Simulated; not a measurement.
# Cr(100) / 1 layer Al(100) / Cr(100): resistance against film thickness, part 2 of 2

Aim: what a thin film of another metal adds to the resistance, first Cr(100) / 1 layer Al(100) / Cr(100).

unnamed code; plane-wave DFT, PBE, PAW files; ballistic transport by layer matching (Landauer), zero bias; PAW set soft_1.

So far. Step 5 (With 7 layers, k-mesh 13×13×1, film layers 7): The conductance of the junction is 1.2e14 S/m², 9.0 % under the 1.3e14 S/m² of the last finished run, within the error estimates, leads' steps apart, of 17 and 26 %.

## 6. With 9 layers, k-mesh 13×13×1, film layers 9

The stack now holds 9 film layers; the k-mesh follows the cell, and the energies span -0.27 to 0.27 eV.

System of this step: Cr(100) / 9 layers Al(100) / Cr(100). The cell holds 22 atoms: 13 Cr and 9 Al. Cell: a = 2.884 Å, b = 2.884 Å, c = 36.690 Å, α = 90.0°, β = 90.0°, γ = 90.0°. It derives from Cr and Al. Regions: lead, 13 atoms (13 Cr); films, 9 atoms (9 Al). The structure is stacked along c, and the current runs across the ab planes.

input.yaml reads:

```yaml
crystal:
  lattice:
    - [2.8839, 0.0, 0.0]
    - [0.0, 2.8839, 0.0]
    - [0.0, 0.0, 36.6899581711]
  atoms:
    - { symbol: Cr, position: [0.0, 0.0, 0.0196504721] }
    - { symbol: Cr, position: [0.5, 0.5, 0.0589514163] }
    - { symbol: Cr, position: [0.0, 0.0, 0.0982523606] }
    - { symbol: Cr, position: [0.5, 0.5, 0.1375533048] }
    - { symbol: Cr, position: [0.0, 0.0, 0.176854249] }
    - { symbol: Cr, position: [0.5, 0.5, 0.2161551933] }
    - { symbol: Al, position: [0.0, 0.0, 0.2629772057] }
    - { symbol: Al, position: [0.5, 0.5, 0.3173202862] }
    - { symbol: Al, position: [0.0, 0.0, 0.3716633668] }
    - { symbol: Al, position: [0.5, 0.5, 0.4260064473] }
    - { symbol: Al, position: [0.0, 0.0, 0.4803495279] }
    - { symbol: Al, position: [0.5, 0.5, 0.5346926084] }
    - { symbol: Al, position: [0.0, 0.0, 0.589035689] }
    - { symbol: Al, position: [0.5, 0.5, 0.6433787695] }
    - { symbol: Al, position: [0.0, 0.0, 0.6977218501] }
    - { symbol: Cr, position: [0.5, 0.5, 0.7445438625] }
    - { symbol: Cr, position: [0.0, 0.0, 0.7838448067] }
    - { symbol: Cr, position: [0.5, 0.5, 0.823145751] }
    - { symbol: Cr, position: [0.0, 0.0, 0.8624466952] }
    - { symbol: Cr, position: [0.5, 0.5, 0.9017476394] }
    - { symbol: Cr, position: [0.0, 0.0, 0.9410485837] }
    - { symbol: Cr, position: [0.5, 0.5, 0.9803495279] }
kpoints:
  mp_grid: { grid: [13, 13, 1] }
hamiltonian:
  xc: pbe
  pseudopotentials: { kind: paw, paw: { folder: soft_1 } }
scf:
  occupations: { method: fermi_dirac, width: 0.1 }
output:
  transmission:
    leads: [[0, 1]]
    kmesh: [26, 26]
    e_range: [-0.27, 0.27]
    de: 0.036
  write_potential: true
  write_density: true
  volumetric_format: npy
```

Started as:

```
> dft run input.yaml --threads 4 --pin off --max-ram 8192MiB --backend cpu --events-out ev --progress --plain --runs-dir out
```

Wall time 1.7 min (4 threads of Arm Neoverse V1, shared host); peak memory 1.5 GiB.

Numbers from this step:

| Item | Value |
| --- | --- |
| free energy | -48747.9855 eV |
| energy at zero smearing | -48747.7486 eV |
| Fermi energy | 13.28 eV |
| step of the lead's potential | 5 meV |
| estimated errors of the lead's conductance | 0, 6.2, 0.7 % (band edges, k-mesh, distance from neutral) |
| lead conductance per cell | 1.328 G₀ |
| conductance of the junction | 1.46e14 S/m² |
| junction conductance per cell | 0.1569 G₀ |
| estimated errors of the junction's conductance | 0.4, 0, 17.6, 10.9, 3.9 % (energy step, band edges, k-mesh, leads' steps, distance from neutral) |
| area resistance that the stack adds (contact term taken off, spin by spin) | 6.033 fΩ m² |

Per spin. Table of transmission, zone mean by energy, zero at the Fermi level:

| energy (eV) | transmission, zone mean |
| --- | --- |
| -0.270 | 0.235 |
| -0.234 | 0.228 |
| -0.198 | 0.222 |
| -0.162 | 0.210 |
| -0.126 | 0.184 |
| -0.090 | 0.198 |
| -0.054 | 0.171 |
| -0.018 | 0.169 |
| 0.018 | 0.139 |
| 0.054 | 0.134 |
| 0.090 | 0.144 |
| 0.126 | 0.140 |
| 0.162 | 0.137 |
| 0.198 | 0.113 |
| 0.234 | 0.127 |
| 0.270 | 0.155 |

The conductance of the junction is 1.5e14 S/m², 26 % over the 1.2e14 S/m² of the last finished run, within the error estimates, leads' steps apart, of 26 and 18 %.

## 7. All levels side by side

Times are for 4 threads of Arm Neoverse V1, shared host. The runs compared:

| no. | film layers | area resistance that the stack adds (contact term taken off, spin by spin) (fΩ m²) | conductance of the junction (S/m²) | time | memory (GiB) |
| --- | --- | --- | --- | --- | --- |
| 1 | 1 | 8.303 | 1.10e14 | 3.2 min | 1.2 |
| 2 | 3 | 1.793 | 3.85e14 | 78 s | 1.1 |
| 3 | 5 | 7.062 | 1.27e14 | 84 s | 1.2 |
| 4 | 7 | 7.837 | 1.16e14 | 96 s | 1.4 |
| 5 | 9 | 6.033 | 1.46e14 | 1.7 min | 1.5 |

## 8. With 3 layers

The same run once more with an input made wrong on purpose.

This step: plane-wave DFT, PBE, PAW files; ballistic transport by layer matching (Landauer), zero bias; changed: output.transmission.bias = [0.5], scf.max_iter = 60.

System of this step: Cr(100) / 3 layers Al(100) / Cr(100). The cell holds 16 atoms: 13 Cr and 3 Al. Its edges and angles: a = 2.884 Å, b = 2.884 Å, c = 24.727 Å, α = 90.0°, β = 90.0°, γ = 90.0°. It derives from Cr and Al. Regions: lead, 13 atoms (13 Cr); films, 3 atoms (3 Al). The structure is stacked along c, and the current runs across the ab planes.

input.yaml reads:

```yaml
crystal:
  lattice:
    - [2.8839, 0.0, 0.0]
    - [0.0, 2.8839, 0.0]
    - [0.0, 0.0, 24.726886057]
  atoms:
    - { symbol: Cr, position: [0.0, 0.0, 0.0291575332] }
    - { symbol: Cr, position: [0.5, 0.5, 0.0874725995] }
    - { symbol: Cr, position: [0.0, 0.0, 0.1457876658] }
    - { symbol: Cr, position: [0.5, 0.5, 0.2041027321] }
    - { symbol: Cr, position: [0.0, 0.0, 0.2624177984] }
    - { symbol: Cr, position: [0.5, 0.5, 0.3207328647] }
    - { symbol: Al, position: [0.0, 0.0, 0.3902077542] }
    - { symbol: Al, position: [0.5, 0.5, 0.4708424668] }
    - { symbol: Al, position: [0.0, 0.0, 0.5514771795] }
    - { symbol: Cr, position: [0.5, 0.5, 0.620952069] }
    - { symbol: Cr, position: [0.0, 0.0, 0.6792671353] }
    - { symbol: Cr, position: [0.5, 0.5, 0.7375822016] }
    - { symbol: Cr, position: [0.0, 0.0, 0.7958972679] }
    - { symbol: Cr, position: [0.5, 0.5, 0.8542123342] }
    - { symbol: Cr, position: [0.0, 0.0, 0.9125274005] }
    - { symbol: Cr, position: [0.5, 0.5, 0.9708424668] }
kpoints:
  mp_grid: { grid: [13, 13, 1] }
hamiltonian:
  xc: pbe
  pseudopotentials: { kind: paw, paw: { folder: soft_1 } }
scf:
  occupations: { method: fermi_dirac, width: 0.1 }
  max_iter: 60
output:
  transmission:
    leads: [[0, 1]]
    kmesh: [26, 26]
    e_range: [-0.27, 0.27]
    de: 0.036
    bias: [0.5]
  write_potential: true
  write_density: true
  volumetric_format: npy
```

Run time: 0.02 s. Hardware: 4 threads; peak memory 0.023 GiB.

The program refused the input before any cycle.

The program's message: “Error: YAML parse error: error: line 37 column 5: unknown field `bias`, expected one of leads, temperature, e_range, de, kmesh, mesh_tolerance, kpoints, reduced_basis”

The change that led to it: output.transmission.bias = [0.5].

## 9. Outcome

```json
{
 "area resistance, 1 layer": "8.30 fΩ m²",
 "area resistance, 3 layers": "1.79 fΩ m²",
 "area resistance, 5 layers": "7.06 fΩ m²",
 "area resistance, 7 layers": "7.84 fΩ m²",
 "area resistance, 9 layers": "6.03 fΩ m²"
}
```

**Reading.** The stack adds 8.3 fΩ m² with 1 layer and 6.0 fΩ m² with 9. From 3 to 9 layers it grows by 236 %; nothing scatters inside a perfect film, so this is no ohmic growth, and the error estimates, with the leads' steps, cover part of it. Atoms sit on ideal sites and aren't relaxed. The runs have no spin polarisation, although Cr can order magnetically, which would change the channels. The program's error estimates for the conductances, leads' steps apart, run from 9.9 to 26 %. The program's estimate of the error from the leads' steps alone runs to 403 %, although the steps are small; only longer leads would test it. Al(100) is stretched by 0.75 % in plane to fit Cr(100).

[Logs are printed without paths, hosts, clocks, repeated set-up lines and the standing remarks that a program may print on its own settings, such as how far it seeks lower states.]

[Hosts, paths, dates, database ids (printed as entryN), source tags and the programs' standing remarks are cut or masked in the printed files.]
